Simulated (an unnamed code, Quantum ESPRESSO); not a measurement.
# 1T-PbCl2, 1 layer: capacitance across a vacuum gap, part 4 of 5

Wanted: the capacitance of 1T-PbCl2, 1 layer by the effective screening medium.

Quantum ESPRESSO 7.5; plane-wave DFT, PBE, PseudoDojo norm-conserving pseudopotentials; geometry by the unnamed code with PAW datasets.

So far. Step 8 (Self-consistent run: charge 0.0592 e): The electrode's potential over the Fermi level goes from 8.668 to 10.112 eV, the far face's from 7.229 to 7.235 eV. Step 8 (Self-consistent run: charge 0.0592 e): Gauss's law asks for a slope of 180.95 q/A = 0.643 eV/Å in the gap; the run gives 0.643.

**10. SCF with pw.x: between two electrodes with a field of -0.004 Ry/bohr**

bc2 puts electrodes at both ends of the cell; esm_efield times the cell length sets the bias between them, and the slab stays neutral.

bc2.in

```
&control
  prefix = 'bc2'
  outdir = './out'
  pseudo_dir = './pseudo'
  calculation = 'scf'
  tprnfor = .true.
/
&system
  ibrav = 0
  nat = 3
  ntyp = 2
  ecutwfc = 50
  ecutrho = 200
  occupations = 'smearing'
  smearing = 'fd'
  degauss = 0.004
  assume_isolated = 'esm'
  esm_bc = 'bc2'
  esm_efield = -0.004
/
&electrons
  conv_thr = 1e-07
  mixing_beta = 0.4
  electron_maxstep = 120
  mixing_mode = 'local-TF'
/
ATOMIC_SPECIES
  Cl  35.4500  Cl.dojo-sr-pbe-0.4.1-standard.upf
  Pb  207.2000  Pb.dojo-sr-pbe-0.4.1-standard.upf
CELL_PARAMETERS angstrom
  4.38750128829032 0.00000000000000 0.00000000000000
  -2.19375064414516 3.79968757479637 0.00000000000000
  0.00000000000000 0.00000000000000 18.89431128750000
ATOMIC_POSITIONS crystal
  Cl  0.666666666667 0.333333333333 -0.079145918273
  Pb  0.000000000000 0.000000000000 0.000000297036
  Cl  0.333333333333 0.666666666667 0.079145918273
K_POINTS automatic
  30 30 1 0 0 0
```

On the command line:

```
OMP_NUM_THREADS=1 mpirun -n 4 pw.x -nk 4 -in bc2.in > bc2.out
```

The program printed:

```text
[banner, memory and clock lines left out]
Program PWSCF v.7.5 starts
[citation notice left out]

[...]
Message from routine setup:
[...]
bravais-lattice index     =            0
     lattice parameter (alat)  =       8.2912  a.u.
     unit-cell volume          =    2125.6552 (a.u.)^3
     number of atoms/cell      =            3
     number of atomic types    =            2
     number of electrons       =        28.00
     number of Kohn-Sham states=           18
     kinetic-energy cutoff     =      50.0000  Ry
     charge density cutoff     =     200.0000  Ry
     scf convergence threshold =      1.0E-07
     mixing beta               =       0.4000
     number of iterations used =            8  local-TF  mixing
     Exchange-correlation= PBE
                           (   1   4   3   4   0   0   0)

     Effective Screening Medium Method
     Boundary Conditions: Metal-Slab-Metal
     total charge in unit cell        =   0.0000
     field strength                   =  -0.0040 Ry/a.u.
     grid points for fit at edges     =        4

[...]
PseudoPot. # 1 for Cl read from file:
     ./pseudo/Cl.dojo-sr-pbe-0.4.1-standard.upf
     Pseudo is Norm-conserving + core correction, Zval =  7.0
     Generated using ONCVPSP code by D. R. Hamann
     Using radial grid of 1028 points,  6 beta functions with:
                l(1) =   0
                l(2) =   0
                l(3) =   1
                l(4) =   1
                l(5) =   2
                l(6) =   2

     PseudoPot. # 2 for Pb read from file:
     ./pseudo/Pb.dojo-sr-pbe-0.4.1-standard.upf
     Pseudo is Norm-conserving + core correction, Zval = 14.0
     Generated using ONCVPSP code by D. R. Hamann
     Using radial grid of 1678 points,  6 beta functions with:
                l(1) =   0
                l(2) =   0
                l(3) =   1
                l(4) =   1
                l(5) =   2
                l(6) =   2

     atomic species   valence    mass     pseudopotential
     Cl                7.00    35.45000     Cl( 1.00)
     Pb               14.00   207.20000     Pb( 1.00)

      6 Sym. Ops. (no inversion) found

[...]
number of k points=    91  Fermi-Dirac smearing, width (Ry)=  0.0040
[...]
Dense  grid:   101771 G-vectors     FFT dimensions: (  40,  40, 162)

     Initial potential from superposition of free atoms

     starting charge      27.9978, renormalised to      28.0000

     negative rho (up, down):  1.432E-04 0.000E+00
     Starting wfcs are   17 randomized atomic wfcs +    1 random wfcs

     Self-consistent Calculation

     iteration #  1     ecut=    50.00 Ry     beta= 0.40
     Davidson diagonalization with overlap
     ethr =  1.00E-02,  avg # of iterations = 13.5

     Threshold (ethr) on eigenvalues was too large:
     Diagonalizing with lowered threshold

     Davidson diagonalization with overlap
     ethr =  7.29E-04,  avg # of iterations =  1.7

     negative rho (up, down):  2.062E-04 0.000E+00

     total energy              =    -206.61171447 Ry
     estimated scf accuracy    <       0.20184641 Ry

     iteration #  2     ecut=    50.00 Ry     beta= 0.40
[...]
negative rho (up, down):  1.790E-03 0.000E+00

[...]
total energy              =    -206.55422402 Ry
     estimated scf accuracy    <       0.11447890 Ry

     iteration #  3     ecut=    50.00 Ry     beta= 0.40
[...]
negative rho (up, down):  2.366E-03 0.000E+00

[...]
total energy              =    -206.59656787 Ry
     estimated scf accuracy    <       0.01626697 Ry

     iteration #  4     ecut=    50.00 Ry     beta= 0.40
[...]
c_bands:  1 eigenvalues not converged
     c_bands:  1 eigenvalues not converged
     c_bands:  1 eigenvalues not converged
     c_bands:  1 eigenvalues not converged
     c_bands:  1 eigenvalues not converged
     c_bands:  1 eigenvalues not converged
     c_bands:  1 eigenvalues not converged
     c_bands:  1 eigenvalues not converged
     c_bands:  1 eigenvalues not converged
     c_bands:  1 eigenvalues not converged
     c_bands:  1 eigenvalues not converged
     c_bands:  1 eigenvalues not converged
     c_bands:  1 eigenvalues not converged
     c_bands:  1 eigenvalues not converged
     c_bands:  1 eigenvalues not converged
     c_bands:  1 eigenvalues not converged
     c_bands:  1 eigenvalues not converged
     c_bands:  1 eigenvalues not converged
[...]
negative rho (up, down):  2.404E-03 0.000E+00

[...]
total energy              =    -206.61272141 Ry
     estimated scf accuracy    <       0.00980859 Ry

     iteration #  5     ecut=    50.00 Ry     beta= 0.40
[...]
c_bands:  1 eigenvalues not converged
     c_bands:  1 eigenvalues not converged
     c_bands:  1 eigenvalues not converged
     c_bands:  1 eigenvalues not converged
     c_bands:  1 eigenvalues not converged
     c_bands:  1 eigenvalues not converged
     c_bands:  1 eigenvalues not converged
     c_bands:  1 eigenvalues not converged
     c_bands:  1 eigenvalues not converged
     c_bands:  1 eigenvalues not converged
     c_bands:  1 eigenvalues not converged
     c_bands:  1 eigenvalues not converged
     c_bands:  1 eigenvalues not converged
     c_bands:  1 eigenvalues not converged
     c_bands:  1 eigenvalues not converged
     c_bands:  1 eigenvalues not converged
     c_bands:  1 eigenvalues not converged
[...]
negative rho (up, down):  3.265E-03 0.000E+00

[...]
total energy              =    -206.60805180 Ry
     estimated scf accuracy    <       0.00954714 Ry

     iteration #  6     ecut=    50.00 Ry     beta= 0.40
[...]
c_bands:  1 eigenvalues not converged
     c_bands:  1 eigenvalues not converged
     c_bands:  1 eigenvalues not converged
     c_bands:  1 eigenvalues not converged
     c_bands:  1 eigenvalues not converged
     c_bands:  1 eigenvalues not converged
     c_bands:  1 eigenvalues not converged
     c_bands:  1 eigenvalues not converged
     c_bands:  1 eigenvalues not converged
     c_bands:  1 eigenvalues not converged
[...]
negative rho (up, down):  3.813E-03 0.000E+00

[...]
total energy              =    -206.61536102 Ry
     estimated scf accuracy    <       0.02585276 Ry

[...]
iteration # 34     ecut=    50.00 Ry     beta= 0.40
[...]
negative rho (up, down):  8.740E-06 0.000E+00

[...]
total energy              =    -206.61174844 Ry
     estimated scf accuracy    <       0.00000062 Ry

     iteration # 35     ecut=    50.00 Ry     beta= 0.40
[...]
c_bands:  1 eigenvalues not converged
     c_bands:  1 eigenvalues not converged
     c_bands:  1 eigenvalues not converged
     c_bands:  1 eigenvalues not converged
     c_bands:  1 eigenvalues not converged
     c_bands:  1 eigenvalues not converged
     c_bands:  1 eigenvalues not converged
     c_bands:  1 eigenvalues not converged
     c_bands:  1 eigenvalues not converged
     c_bands:  1 eigenvalues not converged
     c_bands:  1 eigenvalues not converged
     c_bands:  1 eigenvalues not converged
     c_bands:  1 eigenvalues not converged
     c_bands:  1 eigenvalues not converged
     c_bands:  1 eigenvalues not converged
     c_bands:  1 eigenvalues not converged
     c_bands:  1 eigenvalues not converged
     c_bands:  1 eigenvalues not converged
[...]
negative rho (up, down):  7.878E-06 0.000E+00

[...]
total energy              =    -206.61174878 Ry
     estimated scf accuracy    <       0.00000150 Ry

     iteration # 36     ecut=    50.00 Ry     beta= 0.40
[...]
c_bands:  1 eigenvalues not converged
[...]
negative rho (up, down):  1.295E-05 0.000E+00

[...]
total energy              =    -206.61174812 Ry
     estimated scf accuracy    <       0.00000029 Ry

     iteration # 37     ecut=    50.00 Ry     beta= 0.40
[...]
End of self-consistent calculation

          k = 0.0000 0.0000 0.0000 ( 12741 PWs)   bands (ev):

   -23.7359 -23.7083 -23.7083 -23.6884 -23.6884 -21.8901 -21.4604 -14.3698
    -9.7245  -9.7245  -9.5308  -9.5308  -9.3344  -8.9247  -5.2633  -3.5194
    -3.5194  -1.7922

          k = 0.0000 0.0385 0.0000 ( 12727 PWs)   bands (ev):

   -23.7356 -23.7098 -23.7083 -23.6885 -23.6881 -21.8870 -21.4575 -14.3759
    -9.7551  -9.7405  -9.5384  -9.5220  -9.3326  -8.9059  -5.2377  -3.5401
    -3.5094  -1.7742

[...]
the Fermi energy is    -6.8802 ev

!    total energy              =    -206.61174957 Ry
     estimated scf accuracy    <       0.00000003 Ry
     smearing contrib. (-TS)   =      -0.00000000 Ry
     internal energy E=F+TS    =    -206.61174957 Ry

     The total energy is F=E-TS. E is the sum of the following terms:
     one-electron contribution =   -2589.07746034 Ry
     hartree contribution      =    1296.48283334 Ry
     xc contribution           =     -57.87298730 Ry
     ewald contribution        =    1143.85586472 Ry

     convergence has been achieved in  37 iterations

     Forces acting on atoms (cartesian axes, Ry/au):

     atom    1 type  1   force =     0.00000000    0.00000000   -0.00161557
     atom    2 type  2   force =     0.00000000    0.00000000    0.00284327
     atom    3 type  1   force =     0.00000000    0.00000000   -0.00124565

     Total force =     0.003499     Total SCF correction =     0.000549
     SCF correction compared to forces is large: reduce conv_thr to get better values

[...]
```

Numbers from this step:

| Property | Result |
| --- | --- |
| Fermi energy | -6.880 eV |
| slope of the potential below | 0.1300 eV/Å |
| vacuum line at the lower end of the cell, over the Fermi level | 4.937 eV |
| slope of the potential above | 0.1300 eV/Å |
| vacuum line at the upper end of the cell, over the Fermi level | 6.880 eV |

Electrostatic potential energy of an electron; zero at the Fermi level, which the smearing puts inside the gap. The potential energy, planar mean by z:

| z (Å) | potential energy, planar mean (eV) |
| --- | --- |
| -9.0 | 5.00 |
| -8.5 | 5.06 |
| -8.0 | 5.13 |
| -7.5 | 5.19 |
| -7.0 | 5.26 |
| -6.5 | 5.32 |
| -6.0 | 5.39 |
| -5.5 | 5.45 |
| -5.0 | 5.52 |
| -4.5 | 5.58 |
| -4.0 | 5.64 |
| -3.5 | 5.67 |
| -3.0 | 5.57 |
| -2.5 | 4.78 |
| -2.0 | 0.773 |
| -1.5 | -5.56 |
| -1.0 | -2.68 |
| -0.5 | -4.21 |
| 0.0 | -7.26 |
| 0.5 | -4.19 |
| 1.0 | -2.64 |
| 1.5 | -5.49 |
| 2.0 | 0.882 |
| 2.5 | 4.96 |
| 3.0 | 5.85 |
| 3.5 | 6.07 |
| 4.0 | 6.16 |
| 4.5 | 6.24 |
| 5.0 | 6.30 |
| 5.5 | 6.37 |
| 6.0 | 6.43 |
| 6.5 | 6.50 |
| 7.0 | 6.56 |
| 7.5 | 6.63 |
| 8.0 | 6.69 |
| 8.5 | 6.76 |
| 9.0 | 6.82 |

The set field of -0.103 V/Å over 18.9 Å is a bias of 1.94 V; the two ends of the cell differ by 1.94 eV. The slope in the vacuum is 0.130 eV/Å in size, more than the set field, because the slab carries little of the drop.

(Part 4 of 5 ends here.)

[Logs are printed without paths, hosts, clocks, repeated set-up lines and the standing remarks that a program may print on its own settings, such as how far it seeks lower states.]

[Hosts, paths, dates, database ids (printed as entryN), source tags and the programs' standing remarks are cut or masked in the printed files.]

[Maps of the electrostatic potential energy from the unnamed code leave out the sawtooth potential of an applied field or a dipole correction, so their vacuum need not be flat; planar profiles and work functions include it.]
